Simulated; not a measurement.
**5-layer H-GeGe-H chair (AA) in a perpendicular field**

What dipole does a perpendicular field induce in the 5-layer H-GeGe-H chair (AA), and does the gap follow? A positive field points along +c.

Main program and level: unnamed code; plane-wave DFT, PBE-D3(BJ), built-in PAW.

This is a report of a sequence of runs, with most program output left out.

## 1. Set-up

The cell holds 20 atoms: 10 H and 10 Ge. Cell: a = 3.960 Å, b = 3.960 Å, c = 87.600 Å, α = 90.0°, β = 90.0°, γ = 120.0°. Regions: layer 1: H-GeGe-H chair, 4 atoms (2 H and 2 Ge); layer 2: H-GeGe-H chair, 4 atoms (2 H and 2 Ge); layer 3: H-GeGe-H chair, 4 atoms (2 H and 2 Ge); layer 4: H-GeGe-H chair, 4 atoms (2 H and 2 Ge); layer 5: H-GeGe-H chair, 4 atoms (2 H and 2 Ge). Vacuum lies along c.

## 2. Relaxing the slab

The starting cell is a guess, so the in-plane lattice and the atoms are relaxed first, with the slab cut off from its images along the normal.

The input, input.yaml:

```yaml
crystal:
  lattice:
    - [3.96, 0.0, 0.0]
    - [-1.98, 3.429460599, 0.0]
    - [0.0, 0.0, 87.6000000041]
  atoms:
    - { symbol: H, position: [0.6666666667, 0.3333333333, 0.3384703196] }
    - { symbol: Ge, position: [0.6666666667, 0.3333333333, 0.3557077626] }
    - { symbol: Ge, position: [0.3333333333, 0.6666666667, 0.3648401827] }
    - { symbol: H, position: [0.3333333333, 0.6666666667, 0.3820776256] }
    - { symbol: H, position: [0.6666666667, 0.3333333333, 0.4083333333] }
    - { symbol: Ge, position: [0.6666666667, 0.3333333333, 0.4255707763] }
    - { symbol: Ge, position: [0.3333333333, 0.6666666667, 0.4347031964] }
    - { symbol: H, position: [0.3333333333, 0.6666666667, 0.4519406393] }
    - { symbol: H, position: [0.6666666667, 0.3333333333, 0.478196347] }
    - { symbol: Ge, position: [0.6666666667, 0.3333333333, 0.4954337899] }
    - { symbol: Ge, position: [0.3333333333, 0.6666666667, 0.5045662101] }
    - { symbol: H, position: [0.3333333333, 0.6666666667, 0.521803653] }
    - { symbol: H, position: [0.6666666667, 0.3333333333, 0.5480593607] }
    - { symbol: Ge, position: [0.6666666667, 0.3333333333, 0.5652968036] }
    - { symbol: Ge, position: [0.3333333333, 0.6666666667, 0.5744292237] }
    - { symbol: H, position: [0.3333333333, 0.6666666667, 0.5916666667] }
    - { symbol: H, position: [0.6666666667, 0.3333333333, 0.6179223744] }
    - { symbol: Ge, position: [0.6666666667, 0.3333333333, 0.6351598173] }
    - { symbol: Ge, position: [0.3333333333, 0.6666666667, 0.6442922374] }
    - { symbol: H, position: [0.3333333333, 0.6666666667, 0.6615296804] }
  periodic: [true, true, false]
kpoints:
  mp_grid: { grid: [12, 12, 1] }
hamiltonian:
  xc: pbe
  dispersion: d3bj
scf:
  occupations: { method: fermi_dirac, width: 0.05 }
  convergence: { dr2_threshold: 1.0e-09 }
relax:
  f_tol: 0.004
  max_steps: 90
  cell: {}
output:
  write_potential: true
  write_density: true
  volumetric_format: npy
```

On the command line:

```bash
$ dft run input.yaml --threads 4 --pin off --max-ram 16384MiB --backend cpu --events-out ev --progress --plain --runs-dir out
```

It took 14 min on 4 threads of Arm Neoverse V1, shared host; peak memory 3.7 GiB.

Relaxation path:

| step | energy less that of the first step (eV) | largest force component (eV/Å) | volume (Å³) |
| --- | --- | --- | --- |
| 1 | 0.0000 | 0.7480 | 1189.67 |
| 2 | -0.2020 | 0.2251 | 1235.39 |
| 3 | -0.2490 | 0.0651 | 1241.17 |
| 4 | -0.2760 | 0.0853 | 1240.92 |
| 5 | -0.3043 | 0.0325 | 1237.32 |
| 6 | -0.3263 | 0.0174 | 1236.89 |
| 7 | -0.3432 | 0.0127 | 1237.97 |
| 8 | -0.3605 | 0.0166 | 1239.07 |
| 9 | -0.3865 | 0.0222 | 1239.27 |
| 10 | -0.4136 | 0.0222 | 1239.31 |
| 11 | -0.4407 | 0.0231 | 1239.30 |
| 12 | -0.4638 | 0.0124 | 1239.39 |
| 13 | -0.4834 | 0.0130 | 1239.36 |
| 14 | -0.4945 | 0.0269 | 1241.73 |
| 15 | -0.4986 | 0.0302 | 1241.58 |
| 16 | -0.4988 | 0.0065 | 1243.46 |
| 17 | -0.4989 | 0.0004 | 1243.18 |
| 18* | -0.5072 | 0.0009 | 1243.18 |
| 19 | -0.5072 | 0.0006 | 1243.52 |
| 20* | -0.5072 | 0.0006 | 1243.52 |

Relaxation steps marked * repeat the geometry before them on a plane-wave basis chosen anew for their cell, so energy and pressure can jump there.

Forces are held to the 12 operations that the run works with; a distortion that breaks them can't arise in this run.

| cell as run | before | after | change |
| --- | --- | --- | --- |
| a (Å) | 3.960 | 4.049 | +2.2 % |
| b (Å) | 3.960 | 4.049 | +2.2 % |

The atoms that moved most (Å, along periodic axes as changes of fractional coordinates times the final cell, across vacuum about the mean position):

| atom | dx | dy | dz | length |
| --- | --- | --- | --- | --- |
| Ge19 | 0.000 | 0.000 | -2.629 | 2.629 |
| Ge2 | 0.000 | 0.000 | 2.629 | 2.629 |
| H17 | 0.000 | 0.000 | -2.600 | 2.600 |
| H4 | 0.000 | 0.000 | 2.600 | 2.600 |
| H1 | 0.000 | 0.000 | 2.588 | 2.588 |
| H20 | 0.000 | 0.000 | -2.588 | 2.588 |
| Ge3 | 0.000 | 0.000 | 2.563 | 2.563 |
| Ge18 | 0.000 | 0.000 | -2.563 | 2.563 |

The lattice constant a goes from 3.960 to 4.049 Å.

## 3. Single point, field 0, start network

A sawtooth potential applies the field, turning back in the middle of the vacuum. With the dipole correction the typed value is the field outside the slab. The induced dipole is small, so the SCF threshold is tight.

The cell differs from the one that the last finished run ended in (c 87.600 → 41.124 Å).

The input, input.yaml:

```yaml
crystal:
  lattice:
    - [4.048632324, 0.0, 0.0]
    - [-2.024316162, 3.5062184432, 0.0]
    - [0.0, 0.0, 41.1240030791]
  atoms:
    - { symbol: H, position: [0.6666666667, 0.3333333333, 0.21885029] }
    - { symbol: Ge, position: [0.6666666667, 0.3333333333, 0.2565574572] }
    - { symbol: Ge, position: [0.3333333333, 0.6666666667, 0.2744193888] }
    - { symbol: H, position: [0.3333333333, 0.6666666667, 0.3120335304] }
    - { symbol: H, position: [0.6666666667, 0.3333333333, 0.3365171554] }
    - { symbol: Ge, position: [0.6666666667, 0.3333333333, 0.3741377128] }
    - { symbol: Ge, position: [0.3333333333, 0.6666666667, 0.3918664927] }
    - { symbol: H, position: [0.3333333333, 0.6666666667, 0.4294835613] }
    - { symbol: H, position: [0.6666666667, 0.3333333333, 0.453520873] }
    - { symbol: Ge, position: [0.6666666667, 0.3333333333, 0.4911382881] }
    - { symbol: Ge, position: [0.3333333333, 0.6666666667, 0.5088617119] }
    - { symbol: H, position: [0.3333333333, 0.6666666667, 0.546479127] }
    - { symbol: H, position: [0.6666666667, 0.3333333333, 0.5705164387] }
    - { symbol: Ge, position: [0.6666666667, 0.3333333333, 0.6081335073] }
    - { symbol: Ge, position: [0.3333333333, 0.6666666667, 0.6258622872] }
    - { symbol: H, position: [0.3333333333, 0.6666666667, 0.6634828446] }
    - { symbol: H, position: [0.6666666667, 0.3333333333, 0.6879664696] }
    - { symbol: Ge, position: [0.6666666667, 0.3333333333, 0.7255806112] }
    - { symbol: Ge, position: [0.3333333333, 0.6666666667, 0.7434425428] }
    - { symbol: H, position: [0.3333333333, 0.6666666667, 0.78114971] }
kpoints:
  mp_grid: { grid: [12, 12, 1] }
  band_path:
    path: [[0, 0, 0], [0.5, 0, 0], [0.33333333, 0.33333333, 0], [0, 0, 0]]
    npoints: 16
hamiltonian:
  xc: pbe
  dispersion: d3bj
scf:
  occupations: { method: fermi_dirac, width: 0.02585 }
  convergence: { dr2_threshold: 1.0e-10 }
efield:
  axis: 3
  dipole_correction: true
  ramp_position: 0.97
  ramp_width: 0.06
  amplitude: 0
output:
  dos: { projected: true, e_range: [-6, 5] }
  write_potential: true
  write_density: true
  volumetric_format: npy
  elf: true
```

Run time: 94 s. Hardware: 4 threads; peak memory 2.6 GiB.

Numbers from this step:

```
dipole along the normal            : -1.05e-5 e·Å
gap along the path                 : 0.8543 eV
smallest direct gap along the path : 0.8543 eV
ionisation energy, upper face      : 4.897 eV
electron affinity, upper face      : 4.043 eV
gap, the smaller of path and mesh  : 0.8543 eV
```

The electron's electrostatic potential energy less the Fermi level oscillates, so the rows of the table below give means over windows of 4.85 Å about each position, cut where the curve ends. Its maxima inside the range that stand out by 2 % of the span (Å: eV): 13.3: 2.03, 18.1: 2.01, 23.0: 2.01, 27.8: 2.03. Its minima: 10.9: -4.70, 15.7: -4.72, 20.6: -4.73, 25.4: -4.72, 30.3: -4.70.

Running mean over a fixed 2.7 Å (it still follows the layers) of the planar mean; the ramp of the sawtooth is left out. The electron's electrostatic potential energy less the Fermi level by z; means over each step:

| z (Å) | electron's electrostatic potential energy less the Fermi level (eV) |
| --- | --- |
| 5.99 | 4.32 |
| 10.84 | -1.40 |
| 15.69 | -1.58 |
| 20.54 | -1.58 |
| 25.39 | -1.58 |
| 30.24 | -1.40 |
| 35.09 | 4.31 |

The density of states has structure finer than the step of the table below, so its rows give means over 0.25 eV, whole bins alone (the curve runs from -6 to 2.38 eV). Peaks (eV: height): -4.480: 7.65, -4.180: 10.1, -3.710: 12.7, -3.570: 26.6, -3.270: 18.8, -3.110: 19.2, -3.020: 15.6.

Table of density of states by energy, zero at the Fermi level of the run, which the smearing sets inside the gap; means over each step:

energy (eV), density of states (states/eV a cell) and a bar:
```
    -5.00        0.0 
    -4.75        1.0 ##
    -4.50        4.8 ##########
    -4.25        6.5 #############
    -4.00        5.7 ############
    -3.75       10.2 #####################
    -3.50       14.1 #############################
    -3.25       14.6 ##############################
    -3.00       14.0 #############################
    -2.75        9.5 ###################
    -2.50        7.6 ################
    -2.25        7.7 ################
    -2.00        7.4 ###############
    -1.75        4.8 ##########
    -1.50        3.7 ########
    -1.25        3.0 ######
    -1.00        2.4 #####
    -0.75        1.8 ####
    -0.50        0.7 #
    -0.25        0.0 
     0.00        0.0 
     0.25        0.0 
     0.50        0.0 
     0.75        0.1 
     1.00        0.2 
     1.25        0.6 #
     1.50        2.8 ######
     1.75        5.3 ###########
     2.00        6.5 #############
     2.25        5.7 ############
```

Projected DOS per atom over height of the atomic layer and energy from the Fermi level. Layers: H Ge Ge H H Ge Ge H H Ge Ge H H Ge Ge H H Ge Ge H from below.

Ten even steps from '_' (0.00 states/eV) to '@' (1.16 states/eV), each cell a mean:
```
__====____====____====____====____====__
__====____====____====____====____====__
__....____....____....____....____....__
________________________________________
________________________________________
________________________________________
________________________________________
________________________________________
__....____....____....____....____....__
__::::____::::____::::____::::____::::__
__----____----____----____----____----__
__++++____****____****____****____++++__
__==++__..++++....++++....++++..__++==__
..++++::::****::::****::::****::::++++..
**@@%%++==####==--####--==####==++%%@@**
--####::--####----####----####--::####--
..++++....--==::..====..::==--....++++..
__--==....====....====....====....==--__
__________....____::::____....__________
________________________________________
________________________________________
________________________________________
```
Columns: height of the atomic layer (Å) from 9 to 32.1 (not evenly spaced); rows upwards: energy from the Fermi level (eV) from -5.96 to 2.32.

Electronic bands along the path, in eV, zero at the Fermi level of the run, which the smearing sets inside the gap:

| point | band 72 | band 73 | band 74 | band 75 | band 76 | band 77 | band 78 | band 79 |
| --- | --- | --- | --- | --- | --- | --- | --- | --- |
| Γ | -0.46 | -0.46 | -0.44 | -0.44 | 0.41 | 0.57 | 0.74 | 0.80 |
| halfway | -1.43 | -1.39 | -1.36 | -1.35 | 1.62 | 1.72 | 1.84 | 1.96 |
| M | -2.04 | -2.00 | -1.97 | -1.95 | 1.33 | 1.34 | 1.40 | 1.47 |
| halfway | -2.94 | -2.92 | -2.87 | -2.82 | 2.67 | 2.75 | 2.93 | 3.03 |
| K | -3.29 | -3.29 | -3.07 | -3.07 | 3.00 | 3.13 | 3.13 | 3.29 |
| halfway | -2.09 | -2.03 | -1.99 | -1.98 | 3.08 | 3.09 | 3.17 | 3.17 |
| Γ | -0.46 | -0.46 | -0.44 | -0.44 | 0.41 | 0.57 | 0.74 | 0.80 |

ELF in the ca plane at fractional y = 0.333, with atoms of H and Ge within 0.2 Å of it. It is the smooth field of the valence electrons, not physical close to the nuclei.

Values in units of 1e-1, 6 rows by 16 columns, each cell a mean:
```
0.0 0.0 0.0 0.0 0.0 2.4 7.9 7.4 3.9 5.4 2.2 2.1 5.8 4.0 5.4 1.2
0.0 0.0 0.0 0.0 0.2 5.9 9.9 9.7 2.6 2.4 2.1 6.1 8.9 1.4 3.2 1.3
0.0 0.0 0.0 0.0 0.2 5.3 9.8 9.5 2.9 3.0 2.2 5.4 8.6 2.0 3.7 1.3
0.0 0.0 0.0 0.0 0.0 1.2 5.7 5.4 4.0 6.0 2.3 1.1 3.8 4.5 5.8 1.4
0.0 0.0 0.0 0.0 0.0 0.0 0.1 0.3 2.9 4.9 2.9 1.8 0.4 3.8 4.4 2.9
0.0 0.0 0.0 0.0 0.0 0.1 0.6 0.8 3.3 5.5 2.7 1.2 0.6 4.3 5.0 2.4
```
Columns run along c (16.0 Å, from fractional 0.04 to 0.43 of the cell), rows up along a (4.0 Å). Atoms in or near the plane, at fractional coordinates: H at (0.22, 0.67), Ge at (0.26, 0.67), H at (0.34, 0.67), Ge at (0.37, 0.67).

Valence density in the ca plane at fractional y = 0.333, with atoms of H and Ge within 0.2 Å of it. It is the smooth field of the valence electrons, not physical close to the nuclei.

Ten steps, logarithmic in the rise over the least value, from '0' (0 e/Å³) to '9' (41 e/Å³), each cell a mean:
```
00000000000000000000000111100000000001110000
00000000000000000000111232100000001123211000
00000000000000000001222586210000122248731000
00000000000000000002322798310000132269841000
00000000000000000001222475210000122247621000
00000000000000000000011122100000000112210000
00000000000000000000000011100000000001110000
00000000000000000000000001100000000000110000
00000000000000000000000000000000000000000000
00000000000000000000000000000000000000000000
00000000000000000000000001000000000000110000
```
Columns run along c (16.0 Å, from fractional 0.04 to 0.43 of the cell), rows up along a (4.0 Å). Atoms in or near the plane, at fractional coordinates: H at (0.22, 0.67), Ge at (0.26, 0.67), H at (0.34, 0.67), Ge at (0.37, 0.67).

Electrostatic potential energy in the ca plane at fractional y = 0.333, with atoms of H and Ge within 0.2 Å of it. With pseudopotentials it is smooth inside the atoms' cores, unlike the true potential.

Values in eV, 6 rows by 16 columns, each cell a mean:
```
  5   5   5   5   5   5   5   3  -8  -7   3   4   2 -11  -4   4
  5   5   5   5   5   5   3 -16 -27 -25   2   0 -16 -32 -18   3
  5   5   5   5   5   5   4  -8 -24 -21   3   2  -9 -29 -15   4
  5   5   5   5   5   5   5   4  -3  -3   3   5   3  -4  -1   4
  5   5   5   5   5   5   5   5   3   0   2   5   4   2  -1   3
  5   5   5   5   5   5   5   5   3   0   2   5   4   2   0   3
```
Columns run along c (16.0 Å, from fractional 0.04 to 0.43 of the cell; values clipped at the 3rd and 97th percentile), rows up along a (4.0 Å). Atoms in or near the plane, at fractional coordinates: H at (0.22, 0.67), Ge at (0.26, 0.67), H at (0.34, 0.67), Ge at (0.37, 0.67).

The gap is 0.85 eV, with the valence edge 4.90 eV and the conduction edge 4.04 eV under the upper vacuum level.

## 4. Single point, field 0.1 V/Å

Changes to input.yaml since step 3:

```diff
@@ -40,7 +40,6 @@
   dipole_correction: true
-  ramp_position: 0.97
-  ramp_width: 0.06
-  amplitude: 0
+  ramp_position: 0.9516
+  ramp_width: 0.0968
+  amplitude: 0.1
 output:
-  dos: { projected: true, e_range: [-6, 5] }
   write_potential: true
@@ -48,2 +47 @@
   volumetric_format: npy
-  elf: true
```

It took 1.7 min on 4 threads; peak memory 2.3 GiB; 6.7 min of CPU time.

The dipole is 0.144 e·Å, and the gap 0.544 eV.

## 5. Single point, field -0.1 V/Å

Changes to input.yaml since step 4:

```diff
@@ -42,3 +42,3 @@
   ramp_width: 0.0968
-  amplitude: 0.1
+  amplitude: -0.1
 output:
```

Run time: 1.7 min. Hardware: 4 threads; peak memory 2.3 GiB; 6.7 min of CPU time.

The dipole is -0.144 e·Å, and the gap 0.544 eV.

## 6. Single point, field 0.2 V/Å

Changes to input.yaml since step 5:

```diff
@@ -42,3 +42,3 @@
   ramp_width: 0.0968
-  amplitude: -0.1
+  amplitude: 0.2
 output:
```

Wall time 1.7 min (4 threads); peak memory 2.3 GiB; 6.8 min of CPU time.

The dipole is 0.292 e·Å, and the gap 0.164 eV.

(Continued in part 2 of 2.)

[Logs are printed without paths, hosts, clocks, repeated set-up lines and the standing remarks that a program may print on its own settings, such as how far it seeks lower states.]

[Hosts, paths, dates, database ids (printed as entryN), source tags and the programs' standing remarks are cut or masked in the printed files.]

[Maps of the electrostatic potential energy from the program leave out the sawtooth potential of an applied field or a dipole correction, so their vacuum need not be flat; planar profiles and work functions include it.]

[The density of states shown here was stored with 400 of the rows of the run's finer table, so its peaks can read low, often by over a quarter, or be missed, and its means over a window can be off by a tenth or more.]
